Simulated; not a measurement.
# Residual resistivity of an alloy: Au(111) with 4 layers of random Au-Rh, 2x2

How strongly does chemical disorder scatter in Au(111) with 4 layers of random Au-Rh, 2x2?

Main program and level: unnamed code; plane-wave DFT, PBE, PAW files; ballistic transport by layer matching (Landauer), zero bias; PAW set soft_1.

## 1. Starting point

The cell holds 40 atoms: 38 Au and 2 Rh. Its edges and angles: a = 5.768 Å, b = 5.768 Å, c = 23.605 Å, α = 93.5°, β = 86.5°, γ = 120.0°. It derives from Au. Regions: lead, 24 atoms (24 Au); scattering region, 16 atoms (14 Au and 2 Rh). The structure is stacked along c, and the current runs across the ab planes.

## 2. With 4 alloy layers

In 4 layers a share of 0.125 of the sites is given to Rh at random. The layers about the cell's end stay perfect and serve as the lead. Energies from -0.05 to 0.05 eV in steps of 0.05 eV are too few for the program's thermal sum, so it prints no conductance; for a metal the transmission near the Fermi level serves, at a fraction of the cost.

Input file input.yaml:

```yaml
crystal:
  lattice:
    - [5.7675164607, 0.0, 0.0]
    - [-2.8837582304, 4.9948157718, 0.0]
    - [1.4418791152, -0.8324692953, 23.5457873532]
  atoms:
    - { symbol: Au, position: [0.9916666667, 0.0083333333, 0.05] }
    - { symbol: Au, position: [0.9916666667, 0.5083333333, 0.05] }
    - { symbol: Au, position: [0.4916666667, 0.0083333333, 0.05] }
    - { symbol: Au, position: [0.4916666667, 0.5083333333, 0.05] }
    - { symbol: Au, position: [0.1416666667, 0.3583333333, 0.15] }
    - { symbol: Au, position: [0.1416666667, 0.8583333333, 0.15] }
    - { symbol: Au, position: [0.6416666667, 0.3583333333, 0.15] }
    - { symbol: Au, position: [0.6416666667, 0.8583333333, 0.15] }
    - { symbol: Au, position: [0.2916666667, 0.2083333333, 0.25] }
    - { symbol: Au, position: [0.2916666667, 0.7083333333, 0.25] }
    - { symbol: Au, position: [0.7916666667, 0.2083333333, 0.25] }
    - { symbol: Au, position: [0.7916666667, 0.7083333333, 0.25] }
    - { symbol: Au, position: [0.9416666667, 0.0583333333, 0.35] }
    - { symbol: Au, position: [0.9416666667, 0.5583333333, 0.35] }
    - { symbol: Au, position: [0.4416666667, 0.0583333333, 0.35] }
    - { symbol: Au, position: [0.4416666667, 0.5583333333, 0.35] }
    - { symbol: Au, position: [0.0916666667, 0.4083333333, 0.45] }
    - { symbol: Au, position: [0.0916666667, 0.9083333333, 0.45] }
    - { symbol: Au, position: [0.5916666667, 0.4083333333, 0.45] }
    - { symbol: Au, position: [0.5916666667, 0.9083333333, 0.45] }
    - { symbol: Au, position: [0.2416666667, 0.2583333333, 0.55] }
    - { symbol: Au, position: [0.2416666667, 0.7583333333, 0.55] }
    - { symbol: Au, position: [0.7416666667, 0.2583333333, 0.55] }
    - { symbol: Au, position: [0.7416666667, 0.7583333333, 0.55] }
    - { symbol: Rh, position: [0.8916666667, 0.1083333333, 0.65] }
    - { symbol: Au, position: [0.8916666667, 0.6083333333, 0.65] }
    - { symbol: Au, position: [0.3916666667, 0.1083333333, 0.65] }
    - { symbol: Rh, position: [0.3916666667, 0.6083333333, 0.65] }
    - { symbol: Au, position: [0.0416666667, 0.4583333333, 0.75] }
    - { symbol: Au, position: [0.0416666667, 0.9583333333, 0.75] }
    - { symbol: Au, position: [0.5416666667, 0.4583333333, 0.75] }
    - { symbol: Au, position: [0.5416666667, 0.9583333333, 0.75] }
    - { symbol: Au, position: [0.1916666667, 0.3083333333, 0.85] }
    - { symbol: Au, position: [0.1916666667, 0.8083333333, 0.85] }
    - { symbol: Au, position: [0.6916666667, 0.3083333333, 0.85] }
    - { symbol: Au, position: [0.6916666667, 0.8083333333, 0.85] }
    - { symbol: Au, position: [0.8416666667, 0.1583333333, 0.95] }
    - { symbol: Au, position: [0.8416666667, 0.6583333333, 0.95] }
    - { symbol: Au, position: [0.3416666667, 0.1583333333, 0.95] }
    - { symbol: Au, position: [0.3416666667, 0.6583333333, 0.95] }
kpoints:
  mp_grid: { grid: [5, 5, 1] }
hamiltonian:
  xc: pbe
  pseudopotentials: { kind: paw, paw: { folder: soft_1 } }
scf:
  occupations: { method: fermi_dirac, width: 0.1 }
output:
  transmission:
    leads: [[0, 4]]
    kmesh: [10, 10]
    e_range: [-0.05, 0.05]
    de: 0.05
  write_potential: true
  write_density: true
  volumetric_format: npy
```

Run with:

```
dft run input.yaml --threads 4 --pin off --max-ram 15360MiB --backend cpu --events-out ev --progress --plain --runs-dir out
```

Numbers of over 12 decimals in the logs are rounded to 6 here.

Log:

```text
Engine: dft, x86_64-unknown-linux-gnu
Pseudopotentials: kind: paw
Pseudopotential: Au, paw, valence charge 19, recommended cutoff 420 eV (normal), soft_1/Au.paw
Pseudopotential: Rh, paw, valence charge 17, recommended cutoff 420 eV (normal), soft_1/Rh.paw
Functional definition: PBE
  parameter kappa = 0.804
  parameter beta = 0.066725
  exchange = pbe_x(kappa = kappa, mu = beta*pi^2/3)
  correlation = pbe_c(beta = beta)
Crystal: 40 atoms, lattice volume = 678.300 Å³
Basis set: ecut = 420 eV, 13321 PW (Γ)
Bands: 454, of which v1, the nominal top of the filled ones, is band 378 counted from 1 (377 counted from 0)
Symmetry: 8 space group operations
Space group: P2/m (ITA 10), of the structure as read, at distance tolerance 8.8e-5 Å
k-points: 9 of 25
Non-local potential: Au, projectors of the file, l = 0: 3, l = 1: 2, l = 2: 2, l = 3: 1
Non-local potential: Rh, projectors of the file, l = 0: 3, l = 1: 2, l = 2: 2, l = 3: 1
PAW form: soft (Blöchl's): semilocal exchange-correlation on the pseudo side does not see the compensation charge
PAW one-centre angular grid: Au, 590 points (default); XC on 64 Gauss nodes
PAW one-centre angular grid: Rh, 590 points (default); XC on 64 Gauss nodes
Initial density: superposition of atomic densities (chi_scale 0.1, normalization cell, long waves of neutral atoms (reshape's long-wave potential 2.07 eV rms, cloud 2.78 Å wide))
Initial wavefunctions: pseudopotential atomic-orbital guess
Functional: x = pbe(κ = 0.804, μ = 0.219515), c = pbe(β = 0.066725)
SCF iter   1: F=—  HF=-512571.343691 eV  |F-HF|=—  |Δ(HF+E_count)|=         —  Δρ=9.16e-2  dr2=2.13e2  ethr=3.10e-3  ⟨swp⟩=4.0  Hψ=12163  notcnv=0  defer=73
preconditioner: auto → Kerker (q_TF=auto, 2.778 Å⁻¹)  [metal: Δε(μ)=0.009 eV  Ē_g=9.913 eV  σ=0.100 eV  W_gap=0.02  n_scr=260 (ndim 8)  ℏωp=29.8 eV  f_vac=0.000  D(μ)=15.14/eV (n_scr^D=86)]
SCF iter   2: F=—  HF=-512553.407608 eV  |F-HF|=—  |Δ(HF+E_count)|=    1.79e1  Δρ=3.80e-2  dr2=2.12e1  ethr=3.10e-3  ⟨swp⟩=2.0  Hψ=6943  notcnv=0  defer=464
SCF iter   3: F=—  HF=-512551.086150 eV  |F-HF|=—  |Δ(HF+E_count)|=    2.32e0  Δρ=3.13e-2  dr2=9.18e0  ethr=2.81e-3  ⟨swp⟩=2.0  Hψ=4952  notcnv=0  defer=467
SCF iter   4: F=—  HF=-512550.578740 eV  |F-HF|=—  |Δ(HF+E_count)|=   5.07e-1  Δρ=1.46e-2  dr2=1.78e1  ethr=1.21e-3  ⟨swp⟩=2.0  Hψ=5772  notcnv=0  defer=469
SCF iter   5: F=—  HF=-512550.458226 eV  |F-HF|=—  |Δ(HF+E_count)|=   1.21e-1  Δρ=1.50e-2  dr2=1.62e1  ethr=1.21e-3  ⟨swp⟩=1.4  Hψ=4589  notcnv=0  defer=469
SCF iter   6: F=—  HF=-512550.175246 eV  |F-HF|=—  |Δ(HF+E_count)|=   2.83e-1  Δρ=7.01e-3  dr2=3.75e0  ethr=1.21e-3  ⟨swp⟩=1.0  Hψ=3617  notcnv=0  defer=469
SCF iter   7: F=—  HF=-512550.115372 eV  |F-HF|=—  |Δ(HF+E_count)|=   5.99e-2  Δρ=1.79e-3  dr2=1.96e-1  ethr=4.96e-4  ⟨swp⟩=1.0  Hψ=4707  notcnv=0  defer=469
SCF iter   8: F=—  HF=-512550.112768 eV  |F-HF|=—  |Δ(HF+E_count)|=   2.60e-3  Δρ=3.08e-4  dr2=2.65e-3  ethr=2.59e-5  ⟨swp⟩=1.0  Hψ=3610  notcnv=0  defer=469
SCF iter   9: F=—  HF=-512550.112863 eV  |F-HF|=—  |Δ(HF+E_count)|=   9.46e-5  Δρ=6.18e-4  dr2=2.32e-2  ethr=3.51e-7  ⟨swp⟩=2.0  Hψ=5073  notcnv=0  defer=469
SCF iter  10: F=—  HF=-512550.112590 eV  |F-HF|=—  |Δ(HF+E_count)|=   2.72e-4  Δρ=6.46e-5  dr2=8.63e-5  ethr=3.51e-7  ⟨swp⟩=2.0  Hψ=3741  notcnv=0  defer=469
SCF iter  11: F=—  HF=-512550.111918 eV  |F-HF|=—  |Δ(HF+E_count)|=   6.72e-4  Δρ=5.00e-5  dr2=1.25e-4  ethr=1.14e-8  ⟨swp⟩=2.0  Hψ=3782  notcnv=0  defer=469
SCF iter  12: F=—  HF=-512550.111916 eV  |F-HF|=—  |Δ(HF+E_count)|=   1.77e-6  Δρ=7.76e-6  dr2=5.15e-6  ethr=1.14e-8  ⟨swp⟩=1.0  Hψ=3610  notcnv=0  defer=469
SCF iter  13: F=—  HF=-512550.111916 eV  |F-HF|=—  |Δ(HF+E_count)|=   6.84e-8  Δρ=2.06e-6  dr2=2.30e-7  ethr=6.81e-10  ⟨swp⟩=1.0  Hψ=3610  notcnv=0  defer=469
SCF iter  14: F=-512550.111916 eV  HF=-512550.111916 eV  |F-HF|=6.15e-8  |Δ(HF+E_count)|=   9.66e-9  Δρ=7.86e-7  dr2=6.28e-8  ethr=1.32e-11  ⟨swp⟩=10.2  Hψ=16546  notcnv=0
SCF 1 converged in 14 iterations: F = -512550.111916 eV  dr2 = 6.28e-8
  greatest PAW one-centre occupation: 1.000 electrons in one spin orbital (limit 2), on the Au atom at site 26 (counted from 0), in its partial waves of l = 0
transmission: 102 of 961 steps passed
transmission: 195 of 961 steps passed
[...]
transmission: 961 of 961 steps passed
SCF converged after 14 iterations
Free energy (F): -512550.111916 eV
Harris-Foulkes:  -512550.111916 eV  (|F-HF|=6.15e-8)
Internal energy: -512549.543838 eV  (E = F + TS)
E sigma→0 (E₀):  -512549.827877 eV
Entropy (-TS):   -0.568078 eV (-14.202 meV/atom)
Fermi energy:    20.489375 eV
--- Per-component energies (eV) ---
  E_band       = -8165.787623
  E_kinetic    = 23043.000154
  E_local      = -67969.865437  (includes V_loc(G=0)·N_el)
  E_nonlocal   = 4325.032528
  E_hartree    = 29256.065193
  E_xc         = -8590.062307
  E_vxc        = -10449.827191  (∫ρ·V_xc dr)
  E_paw        = -377006.263817  (= ΣΔE_a)
  E_vpaw       = -15626.325536  (= ΣTr[D̂ρ^β])
  E_aug_tail   = 0.065003  (compensation charges beyond the density's cutoff)
  E_ewald      = -115607.515154
  E_smearing   = -0.568078  (= −TS)
  E_closure    = -0.000000  (closes the sum)
  Σ components = -512550.111916   (vs F -512550.111916, Δ=0.00e0)
--- Band table (eV; the first three rows and the last of 9) ---
  k-point 0: bands = [... 374 lower, 20.6807, 20.6871, 20.8563, 21.1093, 21.1354, 21.1373, 21.1758, 21.4160, ... 72 higher]
  k-point 1: bands = [... 374 lower, 20.1755, 20.1834, 20.3790, 20.4048, 20.5415, 20.5553, 20.6557, 20.8406, ... 72 higher]
  k-point 2: bands = [... 374 lower, 20.2321, 20.3241, 20.3395, 20.5529, 20.5641, 20.6256, 20.6344, 20.9555, ... 72 higher]
  k-point 8: bands = [... 374 lower, 20.2297, 20.3045, 20.3067, 20.3585, 20.4298, 20.7275, 20.7597, 20.9101, ... 72 higher]
--- Transmission ---
  basis      : 253 plane waves across, 31 finite elements along
  points     : 31, standing for a mesh of 10 x 10
  energies   : 3 from -0.050000 to 0.050000 eV about the Fermi level, 0.050000 eV apart; the leads are filled to 0.000000 eV, and channels, transmission and decay are at 0.000000 eV
  crystal 0  : Au4, at the sites [0, 4], period 2.3546 Å, over 21.19 Å; its Hamiltonian steps by up to 12.5 meV
    offset         : up to 0.0000 Å between an atom of the period and one for which it stands
    channels       : 3.210000e0 a spin
    conductance    : none, the energies end too early or step too widely for 300 K: set another output.transmission.e_range or a lower de, or, where they end at an eighth of basis.ecutwfc, a higher one
  junction   : crystal 0 to crystal 0, 4.01 to 25.20 Å
    transmission   : 2.437239e0 a spin
    conductance    : none, the energies end too early or step too widely for 300 K: set another output.transmission.e_range or a lower de, or, where they end at an eighth of basis.ecutwfc, a higher one
```

Wall time 3.4 min (4 threads of Intel Xeon Platinum 8488C (Sapphire Rapids), shared host); peak memory 5.6 GiB.

This step gave:

```yaml
free_energy: -512550.1119 eV
energy_at_zero_smearing: -512549.8279 eV
fermi_energy: 20.49 eV
cell_area: 28.81 Å²
transmission_per_spin_nearest_the_fermi_level: 2.437
open_channels_per_spin_nearest_the_fermi_level: 3.21
step_of_the_lead_s_potential: 12.5 meV
```

Per spin. Transmission, zone mean against energy, zero at the Fermi level:

```
energy (eV)  transmission, zone mean
    -0.0500                     2.48
     0.0000                     2.44
     0.0500                     2.48
```

Per spin. The open channels, zone mean, lead stays at 3.21 for energy from -0.05 to 0.05 eV.

Transmission over k1 and k2. At 0.0000 eV from the Fermi level.

Ten even steps from '0' (1.66) to '9' (2.99):
```
5861574765
4697184876
6179396887
4513520644
6789292987
4446025315
6788693971
4678481796
5567475168
7546464645
```
Columns: k1 (b1) from -0.5 to 0.4; rows upwards: k2 (b2) from -0.5 to 0.4.

Open channels over k1 and k2. At 0.0000 eV from the Fermi level.

Ten even steps from '0' (3.00) to '9' (4.00):
```
0900090000
0090090000
0009090000
0000000000
9999000999
0000000000
0000090900
0000090090
0000090009
9000090000
```
Columns: k1 (b1) from -0.5 to 0.4; rows upwards: k2 (b2) from -0.5 to 0.4.

Over the solved energies the transmission per spin lies between 2.44 and 2.48, out of 3.21 channels of the lead on average (up to 3.21).

## 3. With 8 alloy layers

In 8 layers a share of 0.125 of the sites is given to Rh at random. A fresh draw is used; the growth of the resistance with length is what counts.

System of this step: Au(111) with 8 layers of random Au-Rh, 2x2. The cell holds 56 atoms: 52 Au and 4 Rh. Cell: a = 5.768 Å, b = 5.768 Å, c = 33.006 Å, α = 87.5°, β = 92.5°, γ = 120.0°. It derives from Au. Regions: lead, 24 atoms (24 Au); scattering region, 32 atoms (28 Au and 4 Rh). The structure is stacked along c, and the current runs across the ab planes.

Input file input.yaml:

```yaml
crystal:
  lattice:
    - [5.7675164607, 0.0, 0.0]
    - [-2.8837582304, 4.9948157718, 0.0]
    - [-1.4418791152, 0.8324692953, 32.9641022945]
  atoms:
    - { symbol: Au, position: [0.005952381, 0.994047619, 0.0357142857] }
    - { symbol: Au, position: [0.005952381, 0.494047619, 0.0357142857] }
    - { symbol: Au, position: [0.505952381, 0.994047619, 0.0357142857] }
    - { symbol: Au, position: [0.505952381, 0.494047619, 0.0357142857] }
    - { symbol: Au, position: [0.1845238095, 0.3154761905, 0.1071428571] }
    - { symbol: Au, position: [0.1845238095, 0.8154761905, 0.1071428571] }
    - { symbol: Au, position: [0.6845238095, 0.3154761905, 0.1071428571] }
    - { symbol: Au, position: [0.6845238095, 0.8154761905, 0.1071428571] }
    - { symbol: Au, position: [0.3630952381, 0.1369047619, 0.1785714286] }
    - { symbol: Au, position: [0.3630952381, 0.6369047619, 0.1785714286] }
    - { symbol: Au, position: [0.8630952381, 0.1369047619, 0.1785714286] }
    - { symbol: Au, position: [0.8630952381, 0.6369047619, 0.1785714286] }
    - { symbol: Au, position: [0.0416666667, 0.9583333333, 0.25] }
    - { symbol: Au, position: [0.0416666667, 0.4583333333, 0.25] }
    - { symbol: Rh, position: [0.5416666667, 0.9583333333, 0.25] }
    - { symbol: Au, position: [0.5416666667, 0.4583333333, 0.25] }
    - { symbol: Au, position: [0.2202380952, 0.2797619048, 0.3214285714] }
    - { symbol: Au, position: [0.2202380952, 0.7797619048, 0.3214285714] }
    - { symbol: Au, position: [0.7202380952, 0.2797619048, 0.3214285714] }
    - { symbol: Au, position: [0.7202380952, 0.7797619048, 0.3214285714] }
    - { symbol: Au, position: [0.3988095238, 0.1011904762, 0.3928571429] }
    - { symbol: Au, position: [0.3988095238, 0.6011904762, 0.3928571429] }
    - { symbol: Au, position: [0.8988095238, 0.1011904762, 0.3928571429] }
    - { symbol: Au, position: [0.8988095238, 0.6011904762, 0.3928571429] }
    - { symbol: Au, position: [0.0773809524, 0.9226190476, 0.4642857143] }
    - { symbol: Au, position: [0.0773809524, 0.4226190476, 0.4642857143] }
    - { symbol: Au, position: [0.5773809524, 0.9226190476, 0.4642857143] }
    - { symbol: Au, position: [0.5773809524, 0.4226190476, 0.4642857143] }
    - { symbol: Rh, position: [0.255952381, 0.244047619, 0.5357142857] }
    - { symbol: Au, position: [0.255952381, 0.744047619, 0.5357142857] }
    - { symbol: Au, position: [0.755952381, 0.244047619, 0.5357142857] }
    - { symbol: Au, position: [0.755952381, 0.744047619, 0.5357142857] }
    - { symbol: Au, position: [0.4345238095, 0.0654761905, 0.6071428571] }
    - { symbol: Au, position: [0.4345238095, 0.5654761905, 0.6071428571] }
    - { symbol: Au, position: [0.9345238095, 0.0654761905, 0.6071428571] }
    - { symbol: Au, position: [0.9345238095, 0.5654761905, 0.6071428571] }
    - { symbol: Au, position: [0.1130952381, 0.8869047619, 0.6785714286] }
    - { symbol: Au, position: [0.1130952381, 0.3869047619, 0.6785714286] }
    - { symbol: Rh, position: [0.6130952381, 0.8869047619, 0.6785714286] }
    - { symbol: Au, position: [0.6130952381, 0.3869047619, 0.6785714286] }
    - { symbol: Au, position: [0.2916666667, 0.2083333333, 0.75] }
    - { symbol: Au, position: [0.2916666667, 0.7083333333, 0.75] }
    - { symbol: Au, position: [0.7916666667, 0.2083333333, 0.75] }
    - { symbol: Rh, position: [0.7916666667, 0.7083333333, 0.75] }
    - { symbol: Au, position: [0.4702380952, 0.0297619048, 0.8214285714] }
    - { symbol: Au, position: [0.4702380952, 0.5297619048, 0.8214285714] }
    - { symbol: Au, position: [0.9702380952, 0.0297619048, 0.8214285714] }
    - { symbol: Au, position: [0.9702380952, 0.5297619048, 0.8214285714] }
    - { symbol: Au, position: [0.1488095238, 0.8511904762, 0.8928571429] }
    - { symbol: Au, position: [0.1488095238, 0.3511904762, 0.8928571429] }
    - { symbol: Au, position: [0.6488095238, 0.8511904762, 0.8928571429] }
    - { symbol: Au, position: [0.6488095238, 0.3511904762, 0.8928571429] }
    - { symbol: Au, position: [0.3273809524, 0.1726190476, 0.9642857143] }
    - { symbol: Au, position: [0.3273809524, 0.6726190476, 0.9642857143] }
    - { symbol: Au, position: [0.8273809524, 0.1726190476, 0.9642857143] }
    - { symbol: Au, position: [0.8273809524, 0.6726190476, 0.9642857143] }
kpoints:
  mp_grid: { grid: [5, 5, 1] }
hamiltonian:
  xc: pbe
  pseudopotentials: { kind: paw, paw: { folder: soft_1 } }
scf:
  occupations: { method: fermi_dirac, width: 0.1 }
output:
  transmission:
    leads: [[0, 4]]
    kmesh: [10, 10]
    e_range: [-0.05, 0.05]
    de: 0.05
  write_potential: true
  write_density: true
  volumetric_format: npy
```

Log:

```text
[...]
Crystal: 56 atoms, lattice volume = 949.619 Å³
Basis set: ecut = 420 eV, 18659 PW (Γ)
Bands: 634, of which v1, the nominal top of the filled ones, is band 528 counted from 1 (527 counted from 0)
Symmetry: 2 space group operations
[...]
k-points: 9 of 25 (time reversal used)
[...]
SCF iter   1: F=—  HF=-709505.748766 eV  |F-HF|=—  |Δ(HF+E_count)|=         —  Δρ=9.93e-2  dr2=2.94e2  ethr=3.10e-3  ⟨swp⟩=4.0  Hψ=16941  notcnv=0  defer=122
[...]
SCF iter  14: F=-709472.009974 eV  HF=-709472.009974 eV  |F-HF|=2.98e-8  |Δ(HF+E_count)|=   5.01e-9  Δρ=4.22e-7  dr2=3.04e-8  ethr=9.47e-12  ⟨swp⟩=10.2  Hψ=23063  notcnv=0
SCF 1 converged in 14 iterations: F = -709472.009974 eV  dr2 = 3.04e-8
[...]
transmission: 148 of 1457 steps passed
transmission: 292 of 1457 steps passed
[...]
transmission: 1457 of 1457 steps passed
SCF converged after 14 iterations
Free energy (F): -709472.009974 eV
[...]
Internal energy: -709471.207665 eV  (E = F + TS)
E sigma→0 (E₀):  -709471.608820 eV
Entropy (-TS):   -0.802309 eV (-14.327 meV/atom)
Fermi energy:    20.326883 eV
[...]
--- Band table (eV; the first three rows and the last of 9) ---
  k-point 0: bands = [... 524 lower, 20.4324, 20.6971, 20.7583, 20.7838, 20.7911, 21.0557, 21.0804, 21.2585, ... 102 higher]
  k-point 1: bands = [... 524 lower, 20.1716, 20.1903, 20.2794, 20.3432, 20.3601, 20.4168, 20.5234, 20.6176, ... 102 higher]
  k-point 2: bands = [... 524 lower, 20.1423, 20.2184, 20.3121, 20.3646, 20.4538, 20.4915, 20.5456, 20.7215, ... 102 higher]
  k-point 8: bands = [... 524 lower, 20.2022, 20.2089, 20.3018, 20.3519, 20.3859, 20.4582, 20.5188, 20.5466, ... 102 higher]
--- Transmission ---
  basis      : 253 plane waves across, 47 finite elements along
  points     : 31, standing for a mesh of 10 x 10
[...]
channels       : 3.170000e0 a spin
[...]
junction   : crystal 0 to crystal 0, 0.70 to 31.31 Å
    transmission   : 1.527517e0 a spin
[...]
```

The job ended after 7 min (4 threads; peak memory 8.9 GiB; 27 min of CPU time).

Numbers from this step:

| Property | Result |
| --- | --- |
| free energy | -709472.0100 eV |
| energy at zero smearing | -709471.6088 eV |
| Fermi energy | 20.33 eV |
| transmission per spin nearest the Fermi level | 1.528 |
| open channels per spin nearest the Fermi level | 3.17 |
| step of the lead's potential | 20.7 meV |

Per spin. The transmission, zone mean by energy, zero at the Fermi level:

```
energy (eV)  transmission, zone mean
    -0.0500                     1.44
     0.0000                     1.53
     0.0500                     1.64
```

Over the solved energies the transmission per spin lies between 1.44 and 1.64, out of 3.18 channels of the lead on average (up to 3.21).

(Part 1 of 2 ends here.)

[Logs are printed without paths, hosts, clocks, repeated set-up lines and the standing remarks that a program may print on its own settings, such as how far it seeks lower states.]

[Hosts, paths, dates, database ids (printed as entryN), source tags and the programs' standing remarks are cut or masked in the printed files.]
